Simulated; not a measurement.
# Simulated STM of Ag(110)-(2x1)-Si, hollow site, part 3 of 3

Aim: Tersoff-Hamann images and vacuum spectra of Ag(110)-(2x1)-Si, hollow site.

Plane-wave DFT, PBE, built-in PAW (the session's first sound run).

So far, work function, upper face (eV): step 2 (relaxation) 4.79.

## 3. Band densities for the images (continued)

Level of this step: plane-wave DFT, PBE, built-in PAW; Tersoff-Hamann images.

Band density in the cb plane at fractional x = 0.500, with atoms of Ag and Si within 0.2 Å of it.

Ten steps, logarithmic in the rise over the least value, from '0' (0.00 Å⁻³) to '9' (0.11 Å⁻³), each cell a mean:
```
23445555555554555555555554432100000000000000
23345555665555555654554443221000000000000000
23345556886555457885444332110000000000000000
22345547996455458986543322110000000000000000
23345556886555457875444332110000000000000000
23345555665555555654554443221000000000000000
23445555555554555555555555432100000000000000
23445555555555555556667776543210000000000000
23445555555555555666778888764210000000000000
23445555765555577767788899875310000000000000
23345546885555589976887689975321000000000000
23345546885555589976887689975321000000000000
23445555765555577767788899875310000000000000
23445555555555555666778888764210000000000000
23445555555555555556667776543210000000000000
```
Columns run along c (16.0 Å, from fractional 0.30 to 0.98 of the cell), rows up along b (5.8 Å). Atoms in or near the plane, at fractional coordinates: Ag at (0.42, 0.25), Ag at (0.42, 0.75), Ag at (0.55, 0.25), Ag at (0.56, 0.75), Si at (0.65, 0.25).

By hand: a state at energy E under a flat barrier decays with κ = 0.512 √(barrier in eV) Å⁻¹. For the window at +0.1 V the mean barrier is 4.78 − (+0.05) = 4.73 eV, so κ = 1.11 Å⁻¹ for states at the zone centre; the fit gives 1.28 Å⁻¹. It is larger, as for states with momentum along the surface, which decay faster.

Over the biases and setpoints the corrugation runs from 0.65 to 1.1 Å.

## 4. A changed input

A run with a changed input: it repeats the earlier run that gave the images with kpoints.mp_grid.grid from [14, 10, 1] to [4, 3, 1]; its output block differs too.

File input.yaml:

```yaml
crystal:
  lattice:
    - [4.09, 0.0, 0.0]
    - [0.0, 5.7841334701, 0.0]
    - [0.0, 0.0, 23.5208196312]
  atoms:
    - { symbol: Ag, position: [0.0, 0.0, 0.3613819643] }
    - { symbol: Ag, position: [0.0, 0.5, 0.3613819643] }
    - { symbol: Ag, position: [0.5, 0.25, 0.4228608324] }
    - { symbol: Ag, position: [0.5, 0.75, 0.4228608324] }
    - { symbol: Ag, position: [0.0, -0.0060455198, 0.4882883682] }
    - { symbol: Ag, position: [0.0, 0.5060455198, 0.4882883682] }
    - { symbol: Ag, position: [0.5, 0.25, 0.5451220926] }
    - { symbol: Ag, position: [0.5, 0.75, 0.5585538877] }
    - { symbol: Ag, position: [0.0, 0.0019150208, 0.6194108976] }
    - { symbol: Ag, position: [0.0, 0.4980849792, 0.6194108976] }
    - { symbol: Si, position: [0.5, 0.25, 0.6526741209] }
kpoints:
  mp_grid: { grid: [4, 3, 1] }
hamiltonian:
  xc: pbe
scf:
  occupations: { method: fermi_dirac, width: 0.05 }
  convergence: { dr2_threshold: 1.0e-09 }
  n_extra_bands: 23
efield:
  axis: 3
  dipole_correction: true
  ramp_position: 0.97
  ramp_width: 0.06
output:
  band_densities: [{ e_range: [-0.5, 0] }, { e_range: [0, 0.5] }]
  write_potential: true
  write_density: true
  volumetric_format: npy
```

On the command line:

```sh
dft run input.yaml --threads 4 --pin off --max-ram 6144MiB --backend cpu --events-out ev --progress --plain --runs-dir out
```

Numbers of over 12 decimals in the logs are rounded to 6 here.

What it wrote:

```text
[...]
Crystal: 11 atoms, lattice volume = 556.435 Å³
Basis set: ecut = 420 eV, 10873 PW (Γ)
Bands: 120, of which v1, the nominal top of the filled ones, is band 97 counted from 1 (96 counted from 0)
Symmetry: 4 space group operations
[...]
k-points: 6 of 12
[...]
SCF iter   1: F=—  HF=-76538.054011 eV  |F-HF|=—  |Δ(HF+E_count)|=         —  Δρ=2.11e-3  dr2=3.33e-1  ethr=1.77e-3  p=-0.074 e·Å  D=-2.40e-2 V/Å  ΔV_dip=0.57 eV  dr2_dipole=8.49e-2  V_vac-E_F(+/−)=4.71/4.15 eV  ⟨swp⟩=7.3  Hψ=3038  notcnv=0  defer=32
[...]
SCF iter  10: F=-76538.044076 eV  HF=-76538.044076 eV  |F-HF|=7.28e-10  |Δ(HF+E_count)|=   7.16e-9  Δρ=3.45e-7  dr2=8.17e-10  ethr=1.00e-12  p=-0.070 e·Å  D=-2.28e-2 V/Å  ΔV_dip=0.54 eV  dr2_dipole=2.45e-11  V_vac-E_F(+/−)=4.86/4.32 eV  ⟨swp⟩=16.7  Hψ=3325  notcnv=0
SCF 1 converged in 10 iterations: F = -76538.044076 eV  dr2 = 8.17e-10
[...]
SCF converged after 10 iterations
Free energy (F): -76538.044076 eV
[...]
Internal energy: -76538.027453 eV  (E = F + TS)
E sigma→0 (E₀):  -76538.035765 eV
Entropy (-TS):   -0.016623 eV (-1.511 meV/atom)
Fermi energy:    2.543815 eV
Dipole field:    D = -0.022852 V/Å  (p = -0.070272 e·Å, saw-weighted, corrected)
Work function:   Φ+ = 4.8555 eV   Φ− = 4.3179 eV
[...]
--- Band table (eV; the first three rows and the last of 6) ---
  k-point 0: bands = [... 93 lower, 1.4193, 2.0652, 2.1943, 2.7031, 2.7434, 3.7591, 3.9476, 3.9776, ... 19 higher]
  k-point 1: bands = [... 93 lower, -0.2460, 0.3383, 1.5557, 2.1970, 3.6659, 4.3762, 4.7715, 5.1315, ... 19 higher]
  k-point 2: bands = [... 93 lower, 1.3576, 1.8657, 2.1113, 2.5476, 3.0677, 3.2879, 3.4254, 4.1921, ... 19 higher]
  k-point 5: bands = [... 93 lower, 0.7392, 1.2709, 1.5224, 2.2246, 2.2808, 2.8051, 3.2209, 3.4157, ... 19 higher]
--- Band densities, each state counted as filled ---
  window                                       electrons  max residual (eV)  cut levels
  e_range: [-0.5, 0]                            2.500000             2.0e-6           0
  e_range: [0, 0.5]                             1.833333             3.6e-5           0
```

Run time: 6.4 s. Hardware: 4 threads of Intel Xeon 6975P-C (Granite Rapids), shared host; peak memory 1.7 GiB.

| quantity | this run | earlier run | difference |
| --- | --- | --- | --- |
| work function, upper face (eV) | 4.855 | 4.782 | 0.073 |
| work function, lower face (eV) | 4.318 | 4.309 | 0.0089 |
| dipole along the normal (e·Å) | -0.07027 | -0.06184 | -0.0084 |
| decay constant at -0.5 V (Å⁻¹) | 1.237 | 1.226 | 0.010 |
| corrugation at -0.5 V, setpoint from 3.5 Å (Å) | 0.9056 | 0.8504 | 0.055 |
| decay constant at +0.5 V (Å⁻¹) | 1.176 | 1.202 | -0.026 |
| corrugation at +0.5 V, setpoint from 3.5 Å (Å) | 0.6133 | 0.7605 | -0.15 |

What moves beyond 0.01 in its unit (for the dipole 0.5 % and 5e-5 e·Å, for corrugations under 0.1 Å a tenth of their size): dipole along the normal (-0.00844 e·Å), corrugation at +0.5 V, setpoint from 3.5 Å (-0.147 Å), work function, upper face (+0.0735 eV), corrugation at -0.5 V, setpoint from 3.5 Å (+0.0552 Å) and decay constant at +0.5 V (-0.0261 Å⁻¹), among others.

The change shows in the results, which are not taken further.

## 5. A changed input

An input spoilt on purpose, to show how the run answers: it repeats the earlier run that gave the images with efield.amplitude to 0 and efield.dipole_correction from true to false, and scf.max_iter set to 50; its output block differs too.

input.yaml, as its differences from that of step 4:

```diff
@@ -18,3 +18,3 @@
 kpoints:
-  mp_grid: { grid: [4, 3, 1] }
+  mp_grid: { grid: [14, 10, 1] }
 hamiltonian:
@@ -25,7 +25,9 @@
   n_extra_bands: 23
+  max_iter: 50
 efield:
   axis: 3
-  dipole_correction: true
+  dipole_correction: false
   ramp_position: 0.97
   ramp_width: 0.06
+  amplitude: 0
 output:
```

What it wrote:

```text
Error: invalid value for `efield.amplitude`: is zero with dipole_correction: false — the section would apply nothing; set a non-zero amplitude, enable dipole_correction, or remove the block
```

The job ended after 0.02 s (4 threads; peak memory 0.043 GiB).

The input was rejected at the start.

The program's message: “Error: invalid value for `efield.amplitude`: is zero with dipole_correction: false — the section would apply nothing; set a non-zero amplitude, enable dipole_correction, or remove the block”

The fault put into the input: a field block that applies nothing.

## 6. Results

| Quantity | Value |
| --- | --- |
| work function | 4.78 eV |
| filled states, sample bias -0.1 V, setpoint the mean density at 3.5 Å | corrugation 0.65 Å, highest over Si |
| filled states, sample bias -0.5 V, setpoint the mean density at 3.5 Å | corrugation 0.85 Å, highest over Si |
| filled states, sample bias -1 V, setpoint the mean density at 3.5 Å | corrugation 0.83 Å, highest over Si |
| empty states, sample bias +0.1 V, setpoint the mean density at 3.5 Å | corrugation 1.1 Å, highest over Si |
| empty states, sample bias +0.5 V, setpoint the mean density at 3.5 Å | corrugation 0.76 Å, highest over Si |
| empty states, sample bias +1 V, setpoint the mean density at 3.5 Å | corrugation 0.65 Å, highest over Si |

What this shows: The bright spots lie over Si in the filled states and over Si in the empty states, with corrugations from 0.65 to 1.1 Å. Between 3 and 5 Å the density falls as exp(−2κz) with κ from 1.18 to 1.28 Å⁻¹, so the current drops by a factor of 11 to 13 per ångström. Windows of 0.1 eV or less hold few states of the mesh, so their images are sensitive to sampling. The Tersoff-Hamann model takes an s-wave tip and leaves out forces between tip and sample. The in-plane cell was held at the value typed in, not relaxed. Spin-orbit coupling is left out, which matters for the bands of elements this heavy.

[Logs are printed without paths, hosts, clocks, repeated set-up lines and the standing remarks that a program may print on its own settings, such as how far it seeks lower states.]

[Hosts, paths, dates, database ids (printed as entryN), source tags and the programs' standing remarks are cut or masked in the printed files.]
